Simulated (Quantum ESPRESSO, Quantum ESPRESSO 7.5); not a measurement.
**2H-WSe2 on 2H-WS2, AA' stacking, stepped through the field along the normal**

Wanted: a table for 2H-WSe2 on 2H-WS2, AA' stacking against the field along the normal, and what can be fitted to it.

Program: Quantum ESPRESSO 7.5. Level of theory: plane-wave DFT, PBE, GBRV ultrasoft pseudopotentials (geometry by pw.x at PBE-D3(BJ), GBRV ultrasoft). Results are calculated unless marked as measured.

## (1) The structure

The cell holds 6 atoms: 2 S, 2 W and 2 Se. Its edges and angles: a = 3.250 Å, b = 3.250 Å, c = 27.416 Å, α = 90.0°, β = 90.0°, γ = 120.0°. Vacuum lies along c.

Set-up: Cell and atoms are relaxed without a field with a D3(BJ) correction and then held. Sawtooth field with dipole correction, 17 Å of vacuum in the starting cell, Fermi-Dirac smearing of 0.002 Ry; bands along a path at each field.

Members -0.05, 0.1, -0.1, 0.2, -0.2, 0.3 and -0.3 took the same steps and show in the table alone.

## (2) Relaxing cell and ions of the reference

What the set-up leaves free in this member is relaxed.

File ref.relax.in:

```
&control
  prefix = 'ref.relax'
  outdir = './out'
  pseudo_dir = './pseudo'
  nstep = 80
  forc_conv_thr = 0.0004
  calculation = 'vc-relax'
  etot_conv_thr = 1e-06
/
&system
  ibrav = 0
  nat = 6
  ntyp = 3
  ecutwfc = 50
  ecutrho = 250
  vdw_corr = 'grimme-d3'
  dftd3_version = 4
  occupations = 'smearing'
  smearing = 'fd'
  degauss = 0.004
/
&electrons
  conv_thr = 1e-09
  mixing_beta = 0.4
  electron_maxstep = 120
  mixing_mode = 'plain'
/
&ions
/
&cell
  cell_dofree = '2Dxy'
  press_conv_thr = 0.3
/
ATOMIC_SPECIES
  S   32.0600  s_pbe_v1.4.uspp.F.UPF
  W   183.8400  w_pbe_v1.2.uspp.F.UPF
  Se  78.9710  se_pbe_v1.uspp.F.UPF
CELL_PARAMETERS angstrom
  3.25000000000000 0.00000000000000 0.00000000000000
  -1.62500000000000 2.81458256229943 0.00000000000000
  0.00000000000000 0.00000000000000 27.41596816632386
ATOMIC_POSITIONS crystal
  S   0.333333333300 0.666666666700 0.310038294049
  W   0.000000000000 0.000000000000 0.373425080380
  S   0.333333333300 0.666666666700 0.436811866711
  Se  0.000000000000 0.000000000000 0.553532165647
  W   0.333333333300 0.666666666700 0.621746935799
  Se  0.000000000000 0.000000000000 0.689961705951
K_POINTS automatic
  12 12 1 0 0 0
```

On the command line:

```sh
> OMP_NUM_THREADS=1 mpirun -n 4 pw.x -nk 4 -in ref.relax.in > ref.relax.out
```

Output:

```text
Program PWSCF v.7.5 starts
[citation notice left out]

     Parallel version (MPI & OpenMP), running on       4 processor cores
     Number of MPI processes:                 4
     Threads/MPI process:                     1

     MPI processes distributed on     1 nodes
[...]
Current dimensions of program PWSCF are:
     Max number of different atomic species (ntypx) = 10
     Max number of k-points (npk) =  40000
     Max angular momentum in pseudopotentials (lmaxx) =  4
     Message from routine setup:
     using ibrav=0 with symmetry is DISCOURAGED, use correct ibrav instead

     K-points division:     npool     =       4
     Subspace diagonalization in iterative solution of the eigenvalue problem:
     a serial algorithm will be used

     G-vector sticks info
     --------------------
     sticks:   dense  smooth     PW     G-vecs:    dense   smooth      PW
     Sum         649     511    163               113121    80771   13309

     Using Slab Decomposition

     bravais-lattice index     =            0
     lattice parameter (alat)  =       6.1416  a.u.
     unit-cell volume          =    1692.3787 (a.u.)^3
     number of atoms/cell      =            6
     number of atomic types    =            3
     number of electrons       =        52.00
     number of Kohn-Sham states=           31
     kinetic-energy cutoff     =      50.0000  Ry
     charge density cutoff     =     250.0000  Ry
     scf convergence threshold =      1.0E-09
     mixing beta               =       0.4000
     number of iterations used =            8  plain     mixing
     energy convergence thresh.=      1.0E-06
     force convergence thresh. =      4.0E-04
     press convergence thresh. =      3.0E-01
     Exchange-correlation= SLA  PW   PBE  PBE
                           (   1   4   3   4   0   0   0)
     nstep                     =           80

     celldm(1)=   6.141610  celldm(2)=   0.000000  celldm(3)=   0.000000
     celldm(4)=   0.000000  celldm(5)=   0.000000  celldm(6)=   0.000000

     crystal axes: (cart. coord. in units of alat)
               a(1) = (   1.000000   0.000000   0.000000 )
               a(2) = (  -0.500000   0.866025   0.000000 )
               a(3) = (   0.000000   0.000000   8.435683 )

     reciprocal axes: (cart. coord. in units 2 pi/alat)
               b(1) = (  1.000000  0.577350 -0.000000 )
               b(2) = (  0.000000  1.154701  0.000000 )
               b(3) = (  0.000000 -0.000000  0.118544 )

     PseudoPot. # 1 for S  read from file:
     ./pseudo/s_pbe_v1.4.uspp.F.UPF
     Pseudo is Ultrasoft + core correction, Zval =  6.0
     Generated by new atomic code, or converted to UPF format
     Using radial grid of  907 points,  6 beta functions with:
                l(1) =   0
                l(2) =   0
                l(3) =   1
                l(4) =   1
                l(5) =   2
                l(6) =   2
     Q(r) pseudized with  8 coefficients,  rinner =    1.300   1.300   1.300
                                                       1.300   1.300

     PseudoPot. # 2 for W  read from file:
     ./pseudo/w_pbe_v1.2.uspp.F.UPF
     Pseudo is Ultrasoft + core correction, Zval = 14.0
     Generated by new atomic code, or converted to UPF format
     Using radial grid of  923 points,  8 beta functions with:
                l(1) =   0
                l(2) =   0
                l(3) =   0
                l(4) =   1
                l(5) =   1
                l(6) =   2
                l(7) =   2
                l(8) =   3
     Q(r) pseudized with  6 coefficients,  rinner =    1.350   1.350   1.350
                                                       1.350   1.350   1.350
                                                       1.350

     PseudoPot. # 3 for Se read from file:
     ./pseudo/se_pbe_v1.uspp.F.UPF
     Pseudo is Ultrasoft + core correction, Zval =  6.0
     Generated by new atomic code, or converted to UPF format
     Using radial grid of  877 points,  6 beta functions with:
                l(1) =   0
                l(2) =   0
                l(3) =   1
                l(4) =   1
                l(5) =   2
                l(6) =   2
     Q(r) pseudized with  8 coefficients,  rinner =    1.300   1.300   1.300
                                                       1.300   1.300

     atomic species   valence    mass     pseudopotential
     S                 6.00    32.06000     S ( 1.00)
     W                14.00   183.84000     W ( 1.00)
     Se                6.00    78.97100     Se( 1.00)

      6 Sym. Ops. (no inversion) found

   Cartesian axes

     site n.     atom                  positions (alat units)
         1        S      tau(   1) = (  -0.0000000   0.5773503   2.6153846  )
         2        W      tau(   2) = (   0.0000000   0.0000000   3.1500954  )
         3        S      tau(   3) = (  -0.0000000   0.5773503   3.6848062  )
         4        Se     tau(   4) = (   0.0000000   0.0000000   4.6694216  )
         5        W      tau(   5) = (  -0.0000000   0.5773503   5.2448598  )
         6        Se     tau(   6) = (   0.0000000   0.0000000   5.8202979  )

     --------------------------------------------
     DFT-D3 Dispersion Correction (3-body terms):
     --------------------------------------------
       Reference C6 values for interpolation:

         atom   Coordination number   C6
         S          0.000           268.01
         S          0.995           261.99
         S          1.990           251.62
         Se         0.000           427.35
         Se         0.990           427.57
         Se         1.981           421.05
         W          0.000          1628.72
         W          1.929          1086.81
         W         10.915           796.19

       Values used:

         atom   Coordination number  R0_AB[au]  C6      C8
         S          3.320            3.128    251.62  12327.25
         W          8.976            3.766    796.19 128250.55
         S          3.394            3.128    251.62  12327.25
         Se         4.045            3.332    421.05  29958.36
         W          8.996            3.766    796.19 128250.55
         Se         3.968            3.332    421.05  29958.36

         Molecular C6 ( Ry / a.u.^6 ) =     16676.33

     number of k points=    19  Fermi-Dirac smearing, width (Ry)=  0.0040
                       cart. coord. in units 2pi/alat
        k(    1) = (   0.0000000   0.0000000   0.0000000), wk =   0.0138889
        k(    2) = (   0.0000000   0.0962250   0.0000000), wk =   0.0833333
        k(    3) = (   0.0000000   0.1924501   0.0000000), wk =   0.0833333
[...]
new trust radius        =       0.0957530688 bohr
     new conv_thr            =       0.0000000009 Ry

     new unit-cell volume =   1626.67012 a.u.^3 (   241.04764 Ang^3 )
     density =      4.06264 g/cm^3

CELL_PARAMETERS (angstrom)
   3.186282918   0.000000000   0.000000000
  -1.593141459   2.759401950   0.000000000
   0.000000000   0.000000000  27.415968166

ATOMIC_POSITIONS (crystal)
S                0.3333333333        0.6666666667        0.3164568681
W               -0.0000000000       -0.0000000000        0.3735390713
S                0.3333333333        0.6666666667        0.4306189432
Se               0.0000000000        0.0000000000        0.5586285137
W                0.3333333333        0.6666666667        0.6216452733
Se               0.0000000000        0.0000000000        0.6846273789

[...]
NEW-OLD atomic charge density approx. for the potential
     New effective cutoffs (rho, wfc):  259.67   51.99

     Check: negative core charge=   -0.000001

     negative rho (up, down):  1.356E-01 0.000E+00

     total cpu time spent up to now is      178.0 secs

     per-process dynamical memory:   145.7 Mb

[...]
!    total energy              =    -454.13730514 Ry
[...]
Total force =     0.006175     Total SCF correction =     0.000023
[...]
number of bfgs steps    =   3
[...]
new trust radius        =       0.0170892858 bohr
[...]
!    total energy              =    -454.13781764 Ry
[...]
Total force =     0.006298     Total SCF correction =     0.000055
[...]
number of bfgs steps    =   4
[...]
new trust radius        =       0.0187982144 bohr
[...]
!    total energy              =    -454.13822692 Ry
[...]
Total force =     0.007433     Total SCF correction =     0.000027
[...]
number of bfgs steps    =   5
[...]
new trust radius        =       0.0281973215 bohr
[...]
!    total energy              =    -454.14053956 Ry
[...]
Total force =     0.020814     Total SCF correction =     0.000026
[...]
number of bfgs steps    =  17
[...]
new trust radius        =       0.1693266752 bohr
[...]
iteration # 14     ecut=    50.00 Ry     beta= 0.40
[...]
negative rho (up, down):  1.373E-01 0.000E+00

[...]
End of self-consistent calculation

          k = 0.0000 0.0000 0.0000 (  9957 PWs)   bands (ev):

   -72.2691 -71.4677 -36.4869 -36.3818 -36.3818 -35.7594 -35.5623 -35.5623
   -12.9606 -12.5310 -11.3783 -11.1339  -4.6252  -3.8586  -1.2605  -1.2605
    -0.6186  -0.0149  -0.0149   0.2986   0.2986   0.5525   1.4816   1.4816
     1.7421   2.4496   4.5782   4.5782   4.8228   4.8228   5.6697

          k = 0.0000 0.0970 0.0000 ( 10002 PWs)   bands (ev):

   -72.2681 -71.4668 -36.4833 -36.4019 -36.3865 -35.7557 -35.5819 -35.5669
   -12.8512 -12.4180 -11.3231 -11.0916  -4.4955  -3.7180  -1.5415  -1.1533
    -0.8868  -0.1847  -0.1496  -0.0347   0.4100   0.5736   1.2886   1.4449
     1.7320   2.2988   4.5000   4.6410   4.7160   4.7935   5.3261

          k = 0.0000 0.1940 0.0000 ( 10060 PWs)   bands (ev):

   -72.2656 -71.4643 -36.4735 -36.4564 -36.3993 -35.7456 -35.6350 -35.5793
   -12.5401 -12.0931 -11.1711 -10.9653  -4.1446  -3.3341  -2.1895  -1.4272
    -0.8563  -0.8437  -0.5977  -0.5832   0.4929   0.7166   0.8408   1.1970
     1.5575   1.8631   4.2878   4.4894   4.5019   4.7831   5.2524

          k = 0.0000 0.2910 0.0000 ( 10090 PWs)   bands (ev):

   -72.2621 -71.4609 -36.5300 -36.4600 -36.4166 -35.7317 -35.7066 -35.5963
   -12.0794 -11.6019 -10.9666 -10.7558  -3.7800  -2.9679  -2.7199  -2.0436
    -1.7489  -1.2702  -1.0294  -0.4440   0.2183   0.3456   0.7672   1.0367
     1.1291   1.4243   4.1257   4.2965   4.5483   4.9501   5.0391

          k = 0.0000 0.3880 0.0000 ( 10112 PWs)   bands (ev):

   -72.2587 -71.4574 -36.6027 -36.4464 -36.4339 -35.7774 -35.7177 -35.6131
   -11.5619 -11.0343 -10.7656 -10.4900  -4.0171  -3.1299  -2.8472  -2.6436
    -2.0469  -1.9220  -1.4028  -0.0867  -0.0441  -0.0209   0.3843   0.6851
     1.1537   1.5014   4.2595   4.3542   4.7488   4.9773   5.3808

          k = 0.0000 0.4850 0.0000 ( 10138 PWs)   bands (ev):

   -72.2561 -71.4549 -36.6552 -36.4465 -36.4365 -35.8287 -35.7074 -35.6254
   -11.1301 -10.6499 -10.5048 -10.2560  -4.4687  -3.7916  -3.1295  -2.8196
    -2.5100  -1.7931  -1.6448  -0.3384  -0.1746   0.1819   0.2394   0.7473
     1.2609   1.7171   4.3666   4.7195   5.1157   5.1235   5.6798

[...]
the Fermi energy is     2.9374 ev

!    total energy              =    -454.14083843 Ry
     estimated scf accuracy    <          1.9E-10 Ry
     smearing contrib. (-TS)   =      -0.00000084 Ry
     internal energy E=F+TS    =    -454.14083759 Ry

     The total energy is F=E-TS. E is the sum of the following terms:
     one-electron contribution =   -3170.37982959 Ry
     hartree contribution      =    1589.96513009 Ry
     xc contribution           =    -159.00394798 Ry
     ewald contribution        =    1285.44015005 Ry
     DFT-D3 Dispersion         =      -0.16234017 Ry

     convergence has been achieved in  14 iterations

     negative rho (up, down):  1.373E-01 0.000E+00

     Forces acting on atoms (cartesian axes, Ry/au):

     atom    1 type  1   force =    -0.00000000   -0.00000000   -0.01404103
     atom    2 type  2   force =    -0.00000000   -0.00000000   -0.00002357
     atom    3 type  1   force =     0.00000000    0.00000000    0.01402299
     atom    4 type  3   force =     0.00000000    0.00000000   -0.00588576
     atom    5 type  2   force =     0.00000000    0.00000000   -0.00029757
     atom    6 type  3   force =    -0.00000000   -0.00000000    0.00622495

     Total force =     0.021617     Total SCF correction =     0.000102

     Computing stress (Cartesian axis) and pressure

     negative rho (up, down):  1.373E-01 0.000E+00
          total   stress  (Ry/bohr**3)                   (kbar)     P=        4.54
   0.00001280   0.00000000  -0.00000000            1.88        0.00       -0.00
   0.00000000   0.00001280  -0.00000000            0.00        1.88       -0.00
   0.00000000   0.00000000   0.00006696            0.00        0.00        9.85

     Energy error            =      3.0E-04 Ry
     Gradient error          =      1.4E-02 Ry/Bohr
     Cell gradient error     =      1.9E+00 kbar

     number of scf cycles    =  19
     number of bfgs steps    =  18

     enthalpy           old  =    -454.1405395609 Ry
     enthalpy           new  =    -454.1408384338 Ry

     CASE: enthalpy          _new < enthalpy          _old

     new trust radius        =       0.0396205701 bohr
     new conv_thr            =       0.0000000004 Ry

     new unit-cell volume =   1664.58293 a.u.^3 (   246.66574 Ang^3 )
     density =      3.97011 g/cm^3

CELL_PARAMETERS (angstrom)
   3.223200398  -0.000000000   0.000000000
  -1.611600199   2.791373426   0.000000000
   0.000000000   0.000000000  27.415968166

ATOMIC_POSITIONS (crystal)
S                0.3333333333        0.6666666667        0.3265299201
W                0.0000000000        0.0000000000        0.3827180046
S                0.3333333333        0.6666666667        0.4388646550
Se               0.0000000000        0.0000000000        0.5503847617
W                0.3333333333        0.6666666667        0.6124632808
Se              -0.0000000000       -0.0000000000        0.6745554264

[...]
NEW-OLD atomic charge density approx. for the potential
     New effective cutoffs (rho, wfc):  253.98   50.81

     Check: negative core charge=   -0.000001

     negative rho (up, down):  1.356E-01 0.000E+00

     total cpu time s
```

Wall time 20 min (4 MPI ranks of Arm Neoverse V2, shared host); peak memory 1.4 GiB; 79 min of CPU time.

Relaxation path (22 of 24):

```tsv
step	energy less that of the first step (eV)	largest force (eV/Å)	volume (Å³)
1	0.0000	2.8990	250.78
2	-0.5842	2.0590	246.69
3	-0.9503	0.9324	242.88
4	-1.0215	0.1294	241.05
5	-1.0285	0.1249	242.07
6	-1.0341	0.1319	243.20
8	-1.0409	0.0563	245.91
9	-1.0411	0.0466	246.01
10	-1.0415	0.0565	246.05
11	-1.0420	0.0726	246.09
12	-1.0428	0.0951	246.14
13	-1.0441	0.1224	246.20
14	-1.0460	0.1563	246.27
15	-1.0489	0.1982	246.36
16	-1.0531	0.2489	246.47
17	-1.0588	0.3060	246.61
19	-1.0696	0.3610	246.83
20	-1.0725	0.2989	246.67
21	-1.0777	0.0565	246.10
22	-1.0780	0.0035	246.02
23	-1.0780	0.0003	246.03
24	-1.0759	0.0004	246.03
```

```tsv
cell as run	before	after	change
a (Å)	3.250	3.219	-1.0 %
b (Å)	3.250	3.219	-1.0 %
```

The atoms that moved most (Å, along periodic axes as changes of fractional coordinates times the final cell, across vacuum about the mean position):

```tsv
atom	dx	dy	dz	length
S1	0.000	0.000	0.439	0.439
Se6	0.000	0.000	-0.416	0.416
W2	0.000	0.000	0.257	0.257
W5	0.000	0.000	-0.257	0.257
Se4	0.000	0.000	-0.098	0.098
S3	0.000	0.000	0.075	0.075
```

The relaxed structure:

```xyz
6
Lattice="3.2190 0.0000 0.0000 -1.6095 2.7877 0.0000 0.0000 0.0000 27.4160" Properties=species:S:1:pos:R:3
S     0.0000    1.8585    8.9389
W     0.0000    0.0000   10.4952
S     0.0000    1.8585   12.0505
Se    0.0000    0.0000   15.0780
W     0.0000    1.8585   16.7885
Se    0.0000    0.0000   18.4997
```

 The last row is no step: it is a fresh SCF in the final cell with a new plane-wave basis, +2 meV from the row before.

Read from the output:

- free energy: -6178.9072 eV
- Fermi energy: 3.013 eV

(Part 1 of 4 ends here.)

[Logs are printed without paths, hosts, clocks, repeated set-up lines and the standing remarks that a program may print on its own settings, such as how far it seeks lower states.]

[Hosts, paths, dates, database ids (printed as entryN), source tags and the programs' standing remarks are cut or masked in the printed files.]

[Maps of the electrostatic potential energy from the unnamed code leave out the sawtooth potential of an applied field or a dipole correction, so their vacuum need not be flat; planar profiles and work functions include it.]
